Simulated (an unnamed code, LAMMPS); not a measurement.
# Squeezing and shearing glassy 71P2O5-6Al2O3-18BaO-6Fe2O3 (mol %) (100 atoms), part 2 of 4

Aim: relax glassy 71P2O5-6Al2O3-18BaO-6Fe2O3 (mol %) (100 atoms), then change its volume and shape to read moduli from the stress.

unnamed code; Kohn-Sham DFT, PBEsol, PAW (set soft_2), plane waves.

The cell: 24 P, 2 Al, 3 Ba, 2 Fe and 69 O. The quench rate of 10 K/ps is many orders above laboratory rates. The starting topology of bonds comes from the classical model. Without a Hubbard term or exact exchange, open shells on Fe are likely too delocalised. Sampling is at Γ alone.

So far. Step 2 (Single point at the start): The r.m.s. force at the start is 1.3 eV/Å.

### Step 3. Cell and atoms relaxed

Cell and atoms are freed together, to release stress as well as forces.

Input file input.yaml:

```yaml
crystal:
  lattice:
    - [11.20166, 0.0, 0.0]
    - [0.0, 11.20166, 0.0]
    - [0.0, 0.0, 11.20166]
  atoms:
    [... the 100 atom lines of step 2 ...]
magnetization:
  spin_polarized: true
kpoints:
  mp_grid: { grid: [1, 1, 1] }
hamiltonian:
  xc: pbesol
scf:
  occupations: { method: fermi_dirac, width: 0.025 }
  lower_state_search: "off"
output:
  forces: true
relax:
  f_tol: 0.05
  max_steps: 150
  cell: {}
```

On the command line:

```
> dft run input.yaml --threads 8 --pin off --max-ram 15872MiB --backend cpu --events-out ev --progress --plain --runs-dir out
```

Numbers of over 12 decimals in the logs are rounded to 6 here.

Output:

```text
[...]
Crystal: 100 atoms, lattice volume = 1405.553 Å³
Basis set: ecut = 420 eV, 27609 PW (Γ), exchange–correlation on 150×150×150 points (8 copies of the dense FFT grid, shifted against one another)
Bands: 406, of which v1, the nominal top of the filled ones, is band 301 counted from 1 (300 counted from 0)
Symmetry: 1 space group operations
[...]
k-points: 1
[...]
Starting moments: Σ|m| = 10 μB on 2 of 100 sites
[...]
SCF iter   1: F=—  HF=-84127.768349 eV  |F-HF|=—  |Δ(HF+E_count)|=         —  Δρ=1.61e-1 (↑1.61e-1 ↓5.59e-2)  dr2=8.49e2  dr2_m=6.48e1  M=-0.016 μB ∫|m|=0.807 μB  β_m=0.30  ethr=3.10e-3  ⟨swp⟩=12.0  Hψ=5468  notcnv=0  defer=106
[...]
SCF iter   4: F=—  HF=-84043.356679 eV  |F-HF|=—  |Δ(HF+E_count)|=    2.52e0  Δρ=7.13e-2 (↑7.13e-2 ↓6.59e-2)  dr2=3.35e2  dr2_m=7.72e0  M=-1.969 μB ∫|m|=2.727 μB  β_m=0.30  ethr=3.10e-3  ⟨swp⟩=4.0  Hψ=1570  notcnv=0  defer=190
[...]
SCF iter   9: F=—  HF=-84024.525256 eV  |F-HF|=—  |Δ(HF+E_count)|=   1.93e-1  Δρ=5.46e-3 (↑5.46e-3 ↓5.43e-3)  dr2=3.71e0  dr2_m=5.62e-2  M=-9.992 μB ∫|m|=10.053 μB  β_m=0.30  ethr=1.51e-3  ⟨swp⟩=4.0  Hψ=1136  notcnv=0  defer=195
[...]
SCF iter  11: F=—  HF=-84026.489880 eV  |F-HF|=—  |Δ(HF+E_count)|=    1.26e0  Δρ=3.47e-2 (↑3.47e-2 ↓8.95e-3)  dr2=3.00e1  dr2_m=3.20e0  M=-8.805 μB ∫|m|=8.913 μB  β_m=0.41  ethr=4.84e-4  ⟨swp⟩=4.5  Hψ=1273  notcnv=0  defer=196  recentre
[...]
SCF iter  15: F=—  HF=-84025.289460 eV  |F-HF|=—  |Δ(HF+E_count)|=   2.12e-1  Δρ=1.24e-3 (↑1.24e-3 ↓1.01e-3)  dr2=2.16e-1  dr2_m=4.30e-3  M=-9.988 μB ∫|m|=10.101 μB  β_m=0.63  ethr=1.89e-4  ⟨swp⟩=6.5  Hψ=1075  notcnv=0  defer=196
[...]
SCF iter  17: F=—  HF=-84025.260540 eV  |F-HF|=—  |Δ(HF+E_count)|=   8.51e-3  Δρ=4.11e-3 (↑4.11e-3 ↓8.18e-4)  dr2=3.96e-1  dr2_m=5.22e-2  M=-9.939 μB ∫|m|=10.047 μB  β_m=0.63  ethr=3.28e-5  ⟨swp⟩=4.0  Hψ=1082  notcnv=0  defer=196
[...]
SCF iter  30: F=—  HF=-84025.245813 eV  |F-HF|=—  |Δ(HF+E_count)|=   4.79e-9  Δρ=3.15e-6 (↑3.15e-6 ↓6.07e-7)  dr2=2.05e-7  dr2_m=3.09e-8  M=-9.998 μB ∫|m|=10.108 μB  β_m=0.38  ethr=5.59e-10  ⟨swp⟩=2.0  Hψ=783  notcnv=0  defer=195
SCF iter  31: F=-84025.245813 eV  HF=-84025.245813 eV  |F-HF|=5.68e-10  |Δ(HF+E_count)|=   7.58e-9  Δρ=6.95e-7 (↑6.95e-7 ↓3.18e-7)  dr2=1.31e-8  dr2_m=1.51e-9  M=-9.998 μB ∫|m|=10.108 μB  ethr=1.66e-11  ⟨swp⟩=4.5  Hψ=2036  notcnv=0
SCF 1 converged in 31 iterations: F = -84025.245813 eV  dr2 = 1.31e-8
[...]
relax step   1: F+E_penalty+E_count = -84025.24581322 eV  Δ(F+E_penalty+E_count) = +0.000e0 eV  max|allowed force component| = 5.970e0 eV/Å  Δτ_max = 0.0000 Å  P = -0.202 GPa  Ω = 1405.553 Å³  (31 SCF iters, dr2 threshold 1.00e-7 eV, accepted)
[... from here on, the SCF cycles and remarks between the steps are left out ...]
relax step   2: F+E_penalty+E_count = -84029.07726911 eV  Δ(F+E_penalty+E_count) = -3.831e0 eV  max|allowed force component| = 4.306e0 eV/Å  Δτ_max = 0.1949 Å  P = +0.782 GPa  Ω = 1364.914 Å³  energy of the carried Pulay correction = +1.536e-1 eV  (13 SCF iters, dr2 threshold 1.00e-5 eV, accepted)
relax step   3: F+E_penalty+E_count = -84032.07512873 eV  Δ(F+E_penalty+E_count) = -2.998e0 eV  max|allowed force component| = 1.551e0 eV/Å  Δτ_max = 0.1941 Å  P = +1.042 GPa  Ω = 1334.812 Å³  energy of the carried Pulay correction = +2.703e-1 eV  (10 SCF iters, dr2 threshold 1.00e-5 eV, accepted)
relax step   4: F+E_penalty+E_count = -84033.33886342 eV  Δ(F+E_penalty+E_count) = -1.264e0 eV  max|allowed force component| = 9.705e-1 eV/Å  Δτ_max = 0.2000 Å  P = +0.753 GPa  Ω = 1334.698 Å³  energy of the carried Pulay correction = +2.707e-1 eV  (10 SCF iters, dr2 threshold 1.00e-5 eV, accepted)
relax step   5: F+E_penalty+E_count = -84034.05075897 eV  Δ(F+E_penalty+E_count) = -7.119e-1 eV  max|allowed force component| = 9.745e-1 eV/Å  Δτ_max = 0.1891 Å  P = -0.450 GPa  Ω = 1337.439 Å³  energy of the carried Pulay correction = +2.600e-1 eV  (10 SCF iters, dr2 threshold 1.00e-5 eV, accepted)
relax step   6: F+E_penalty+E_count = -84034.61258642 eV  Δ(F+E_penalty+E_count) = -5.618e-1 eV  max|allowed force component| = 4.351e-1 eV/Å  Δτ_max = 0.2000 Å  P = -0.049 GPa  Ω = 1331.917 Å³  energy of the carried Pulay correction = +2.816e-1 eV  (8 SCF iters, dr2 threshold 1.00e-5 eV, accepted)
relax step   7: F+E_penalty+E_count = -84034.97616177 eV  Δ(F+E_penalty+E_count) = -3.636e-1 eV  max|allowed force component| = 4.595e-1 eV/Å  Δτ_max = 0.1951 Å  P = -0.327 GPa  Ω = 1329.740 Å³  energy of the carried Pulay correction = +2.902e-1 eV  (9 SCF iters, dr2 threshold 1.00e-5 eV, accepted)
relax step   8: F+E_penalty+E_count = -84035.27100925 eV  Δ(F+E_penalty+E_count) = -2.948e-1 eV  max|allowed force component| = 5.240e-1 eV/Å  Δτ_max = 0.1944 Å  P = -0.042 GPa  Ω = 1325.554 Å³  energy of the carried Pulay correction = +3.067e-1 eV  (9 SCF iters, dr2 threshold 1.00e-5 eV, accepted)
[...]
relax step  15: F+E_penalty+E_count = -84036.10504617 eV  Δ(F+E_penalty+E_count) = -5.070e-2 eV  max|allowed force component| = 3.796e-1 eV/Å  Δτ_max = 0.0931 Å  P = -0.256 GPa  Ω = 1348.624 Å³  energy of the carried Pulay correction = +2.164e-1 eV  (9 SCF iters, dr2 threshold 1.00e-5 eV, accepted)
relax step  16: F+E_penalty+E_count = -84036.15355632 eV  Δ(F+E_penalty+E_count) = -4.851e-2 eV  max|allowed force component| = 3.149e-1 eV/Å  Δτ_max = 0.0473 Å  P = +0.027 GPa  Ω = 1348.855 Å³  energy of the carried Pulay correction = +2.155e-1 eV  (7 SCF iters, dr2 threshold 9.01e-6 eV, accepted)
relax step  17: F+E_penalty+E_count = -84036.22696308 eV  Δ(F+E_penalty+E_count) = -7.341e-2 eV  max|allowed force component| = 1.886e-1 eV/Å  Δτ_max = 0.1349 Å  P = +0.028 GPa  Ω = 1352.088 Å³  energy of the carried Pulay correction = +2.030e-1 eV  (9 SCF iters, dr2 threshold 6.20e-6 eV, accepted)
relax step  18: F+E_penalty+E_count = -84036.24982303 eV  Δ(F+E_penalty+E_count) = -2.286e-2 eV  max|allowed force component| = 5.055e-1 eV/Å  Δτ_max = 0.1955 Å  P = -0.340 GPa  Ω = 1361.223 Å³  energy of the carried Pulay correction = +1.677e-1 eV  (10 SCF iters, dr2 threshold 2.22e-6 eV, accepted)
relax step  19: F+E_penalty+E_count = -84036.29167546 eV  Δ(F+E_penalty+E_count) = -4.185e-2 eV  max|allowed force component| = 2.063e-1 eV/Å  Δτ_max = 0.0459 Å  P = +0.066 GPa  Ω = 1360.689 Å³  energy of the carried Pulay correction = +1.698e-1 eV  (7 SCF iters, dr2 threshold 1.00e-5 eV, accepted)
relax step  20: F+E_penalty+E_count = -84036.30305593 eV  Δ(F+E_penalty+E_count) = -1.138e-2 eV  max|allowed force component| = 2.155e-1 eV/Å  Δτ_max = 0.0563 Å  P = +0.050 GPa  Ω = 1364.562 Å³  energy of the carried Pulay correction = +1.549e-1 eV  (9 SCF iters, dr2 threshold 2.66e-6 eV, accepted)
relax step  21: F+E_penalty+E_count = -84036.30308117 eV  Δ(F+E_penalty+E_count) = -2.525e-5 eV  max|allowed force component| = 1.135e-1 eV/Å  Δτ_max = 0.0692 Å  P = -0.011 GPa  Ω = 1369.135 Å³  energy of the carried Pulay correction = +1.374e-1 eV  (9 SCF iters, dr2 threshold 2.90e-6 eV, accepted)
relax step  22: F+E_penalty+E_count = -84036.30946194 eV  Δ(F+E_penalty+E_count) = -6.381e-3 eV  max|allowed force component| = 1.289e-1 eV/Å  Δτ_max = 0.0386 Å  P = -0.004 GPa  Ω = 1369.791 Å³  energy of the carried Pulay correction = +1.349e-1 eV  (9 SCF iters, dr2 threshold 8.05e-7 eV, accepted)
relax step  23: F+E_penalty+E_count = -84036.28519935 eV  Δ(F+E_penalty+E_count) = +2.426e-2 eV  max|allowed force component| = 2.617e-1 eV/Å  Δτ_max = 0.2000 Å  P = +0.011 GPa  Ω = 1363.637 Å³  energy of the carried Pulay correction = +1.585e-1 eV  (10 SCF iters, dr2 threshold 1.04e-6 eV, rejected (line search))
relax step  24: F+E_penalty+E_count = -84036.33079986 eV  Δ(F+E_penalty+E_count) = -2.134e-2 eV  max|allowed force component| = 4.579e-2 eV/Å  Δτ_max = 0.0541 Å  P = +0.018 GPa  Ω = 1368.161 Å³  energy of the carried Pulay correction = +1.411e-1 eV  (15 SCF iters, accepted)
relax step  25: F+E_penalty+E_count = -84036.24504237 eV  Δ(F+E_penalty+E_count) = +8.576e-2 eV  max|allowed force component| = 4.549e-2 eV/Å  Δτ_max = 0.0000 Å  P = -0.072 GPa  Ω = 1368.161 Å³  stress off target by 3.14e-1 GPa  SCF on the basis re-selected at this cell (its energy is not comparable with the rows above)  (9 SCF iters)
relax step  26: F+E_penalty+E_count = -84036.26149080 eV  Δ(F+E_penalty+E_count) = -1.645e-2 eV  max|allowed force component| = 8.830e-2 eV/Å  Δτ_max = 0.0508 Å  P = -0.008 GPa  Ω = 1366.852 Å³  energy of the carried Pulay correction = +5.575e-3 eV  (10 SCF iters, dr2 threshold 2.47e-7 eV, accepted)
relax step  27: F+E_penalty+E_count = -84036.26524116 eV  Δ(F+E_penalty+E_count) = -3.750e-3 eV  max|allowed force component| = 4.127e-2 eV/Å  Δτ_max = 0.0120 Å  P = +0.015 GPa  Ω = 1366.758 Å³  energy of the carried Pulay correction = +5.976e-3 eV  (8 SCF iters, dr2 threshold 4.87e-7 eV, accepted)
relax step  28: F+E_penalty+E_count = -84036.25895664 eV  Δ(F+E_penalty+E_count) = +6.285e-3 eV  max|allowed force component| = 4.120e-2 eV/Å  Δτ_max = 0.0000 Å  P = +0.011 GPa  Ω = 1366.758 Å³  stress off target by 3.27e-2 GPa  SCF on the basis re-selected at this cell (its energy is not comparable with the rows above)  (8 SCF iters)
[...]
SCF converged after 8 iterations
Magnetization: -10.0000 μB (296.0000 up, 306.0000 down)
Absolute magnetization: 10.0895 μB (∫|ρ↑−ρ↓|, with the PAW one-centre terms)
[...]
Per-site moments (μB) at R_I (Å): [(-0.000140249, 0.607553), (-0.000224782, 0.608920), (-0.0036018, 0.615603), (-5.4920374634129826e-5, 0.603660), (-0.0028724, [...]
Free energy (F): -84036.258957 eV
[...]
Internal energy: -84036.258957 eV  (E = F + TS)
E sigma→0 (E₀):  -84036.258957 eV
Fermi energy:    4.088670 eV
[...]
Σ components = -84036.258957   (vs F -84036.258957, Δ=0.00e0)
--- Forces (eV/Å), atoms counted from 1 ---
  atom   1  P     -0.01450318    -0.00171389     0.00445207
  atom   2  P      0.01505730     0.02726858     0.01413296
  atom   3  P     -0.00825276    -0.01633346    -0.00663882
  atom   4  P     -0.00769656     0.01409349    -0.01562921
[...]
atom 100  O      0.00001231     0.00053995     0.00955278
  max |Σ_I F_I| component: 6.81e-6 eV/Å
--- Stress (GPa, compression-positive) ---
        0.009031      -0.014682       0.010418
       -0.014679       0.018097      -0.004529
        0.010421      -0.004529       0.006020
  P = ⅓ Tr σ = 0.0110 GPa (0.110 kbar)
--- Relaxed structure (26 steps of the walk, 25 accepted, 2 SCFs on fresh bases) ---
  F+E_penalty+E_count = -84036.25895664 eV   max|allowed force component| = 4.120e-2 eV/Å   (the final SCF, on the basis selected at the relaxed cell)
  cell:  # Å, volume = 1366.7584 Å³
    - [11.256366, -0.129192, 0.243630]
    - [-0.129192, 11.354663, -0.016217]
    - [0.243630, -0.016217, 10.700171]
  atoms:
    - { symbol: P, position: [0.094094, 0.540800, 0.053113] }
    - { symbol: P, position: [0.588793, 0.429884, 0.052468] }
    - { symbol: P, position: [0.407042, 0.218539, 0.017259] }
    - { symbol: P, position: [0.589650, 0.086203, 0.877927] }
[...]
- { symbol: O, position: [0.079405, 0.120021, 0.732166] }
```

Run time: 9.5 min. Hardware: 8 threads of Arm Neoverse V1, shared host; peak memory 3.3 GiB.

The relaxation converged after 26 steps, with a largest force component of 0.041 eV/Å.

### Step 4. Single point at the relaxed geometry

One more single point at the end of the walk gives the fuller output and checks the residual forces.

Input file input.yaml:

```yaml
crystal:
  lattice:
    - [11.25637, -0.12919, 0.24363]
    - [-0.12919, 11.35466, -0.01622]
    - [0.24363, -0.01622, 10.70017]
  atoms:
    - { symbol: P, position: [0.09409, 0.5408, 0.05311] }
    - { symbol: P, position: [0.58879, 0.42988, 0.05247] }
    - { symbol: P, position: [0.40704, 0.21854, 0.01726] }
    - { symbol: P, position: [0.58965, 0.0862, 0.87793] }
    - { symbol: P, position: [0.83408, 0.56475, 0.37152] }
    - { symbol: P, position: [0.27764, 0.91864, 0.8755] }
    [... 88 atom lines left out ...]
    - { symbol: O, position: [0.41546, 0.4069, 0.77845] }
    - { symbol: O, position: [0.51219, 0.53158, 0.07884] }
    - { symbol: O, position: [0.343, 0.44423, 0.43738] }
    - { symbol: O, position: [0.69458, 0.27012, 0.3865] }
    - { symbol: O, position: [0.87162, 0.4213, 0.94247] }
    - { symbol: O, position: [0.0794, 0.12002, 0.73217] }
magnetization:
  spin_polarized: true
kpoints:
  mp_grid: { grid: [1, 1, 1] }
hamiltonian:
  xc: pbesol
scf:
  occupations: { method: fermi_dirac, width: 0.025 }
  lower_state_search: "off"
output:
  forces: true
  stress: true
  populations: true
  dos:
    method: { smearing: { sigma: 0.08 } }
    de: 0.1
    projected: { site_lists: { Al: [Al], Ba: [Ba], Fe: [Fe], O: [O], P: [P] } }
  eigenvalues: true
  write_density: true
  write_potential: true
  volumetric_format: npy
```

Output:

```text
[...]
Crystal: 100 atoms, lattice volume = 1366.758 Å³
Basis set: ecut = 420 eV, 26675 PW (Γ), exchange–correlation on 160×160×144 points (8 copies of the dense FFT grid, shifted against one another)
Bands: 406, of which v1, the nominal top of the filled ones, is band 301 counted from 1 (300 counted from 0)
Symmetry: 1 space group operations
[...]
k-points: 1
[...]
Starting moments: Σ|m| = 10 μB on 2 of 100 sites
[...]
SCF iter   1: F=—  HF=-84134.946468 eV  |F-HF|=—  |Δ(HF+E_count)|=         —  Δρ=1.63e-1 (↑1.63e-1 ↓5.51e-2)  dr2=8.50e2  dr2_m=6.48e1  M=-0.023 μB ∫|m|=0.800 μB  β_m=0.30  ethr=3.10e-3  ⟨swp⟩=12.0  Hψ=5480  notcnv=0  defer=114
[...]
SCF iter  23: F=-84036.258952 eV  HF=-84036.258952 eV  |F-HF|=1.80e-9  |Δ(HF+E_count)|=   3.27e-8  Δρ=1.69e-6 (↑1.69e-6 ↓8.13e-7)  dr2=9.72e-8  dr2_m=4.57e-9  M=-10.000 μB ∫|m|=10.089 μB  ethr=1.66e-11  ⟨swp⟩=31.0  Hψ=10723  notcnv=0
SCF 1 converged in 23 iterations: F = -84036.258952 eV  dr2 = 9.72e-8
[...]
SCF converged after 23 iterations
Magnetization: -10.0000 μB (296.0000 up, 306.0000 down)
Absolute magnetization: 10.0895 μB (∫|ρ↑−ρ↓|, with the PAW one-centre terms)
[...]
Per-site moments (μB) at R_I (Å): [(-0.000140315, 0.607585), (-0.000224785, 0.608922), (-0.0036011, 0.615576), (-5.490219822127219e-5, 0.603652), (-0.00287185, [...]
Free energy (F): -84036.258952 eV
[...]
Internal energy: -84036.258952 eV  (E = F + TS)
E sigma→0 (E₀):  -84036.258952 eV
Fermi energy:    4.088560 eV
[...]
--- Forces (eV/Å), atoms counted from 1 ---
  atom   1  P     -0.00982360    -0.00071850     0.00653530
  atom   2  P      0.01367769     0.02976836     0.01053434
  atom   3  P     -0.00602806    -0.01773763    -0.00592847
  atom   4  P     -0.00746462     0.01728329    -0.01588293
  atom   5  P      0.02823054    -0.02564192     0.00691783
  atom   6  P      0.01534421     0.00229235     0.01973850
  atom   7  P      0.03052896     0.00795451     0.01540926
  atom   8  P     -0.01621438     0.01326827    -0.01933419
  atom   9  P      0.00726739     0.00933059     0.01167565
  atom  10  P      0.00074905     0.00959140    -0.00819276
  atom  11  P     -0.00781038     0.00296370     0.00008665
  atom  12  P     -0.00489498     0.00171640    -0.00016848
  atom  13  P      0.01448387    -0.00265223    -0.01599044
  atom  14  P     -0.03681021     0.01542133    -0.00506231
[...]
atom  99  O      0.00051674    -0.00485050    -0.00373694
  atom 100  O      0.00467486     0.00281849     0.01004103
  max |Σ_I F_I| component: 1.69e-4 eV/Å
--- Stress (GPa, compression-positive) ---
        0.011172      -0.015786       0.010348
       -0.015783       0.018507      -0.003619
        0.010350      -0.003619       0.006566
  P = ⅓ Tr σ = 0.0121 GPa (0.121 kbar)
--- Band table (eV) ---
[...]
--- Löwdin populations: 100 sites ---
  site symbol       q [e]    m [muB]
     0      P      2.7765    -0.0002
     1      P      2.8047    -0.0004
     2      P      2.7787    -0.0087
[...]
99      O      6.7732    -0.0749
  spilling = 0.017035 (of n_electrons = 602.000000)
```

Wall time 53 s (8 threads); peak memory 3.2 GiB; 6.9 min of CPU time.

Read from the output:

```yaml
free_energy: -84036.2590 eV
free_energy_per_atom: -840.3626 eV/atom
scf_cycles: 23
pressure: 0.01208 GPa
r_m_s_force_component: 0.01218 eV/Å
longest_force: 0.04745 eV/Å
fermi_energy: 4.089 eV
spacing_of_highest_filled_and_lowest_empty_level: 1.103 eV
total_moment: -10 μB
absolute_moment: 10.09 μB
spilling_of_the_projection: 0.01704
```

[end of part 2 of 4]

[Logs are printed without paths, hosts, clocks, repeated set-up lines and the standing remarks that a program may print on its own settings, such as how far it seeks lower states.]

[Hosts, paths, dates, database ids (printed as entryN), source tags and the programs' standing remarks are cut or masked in the printed files.]
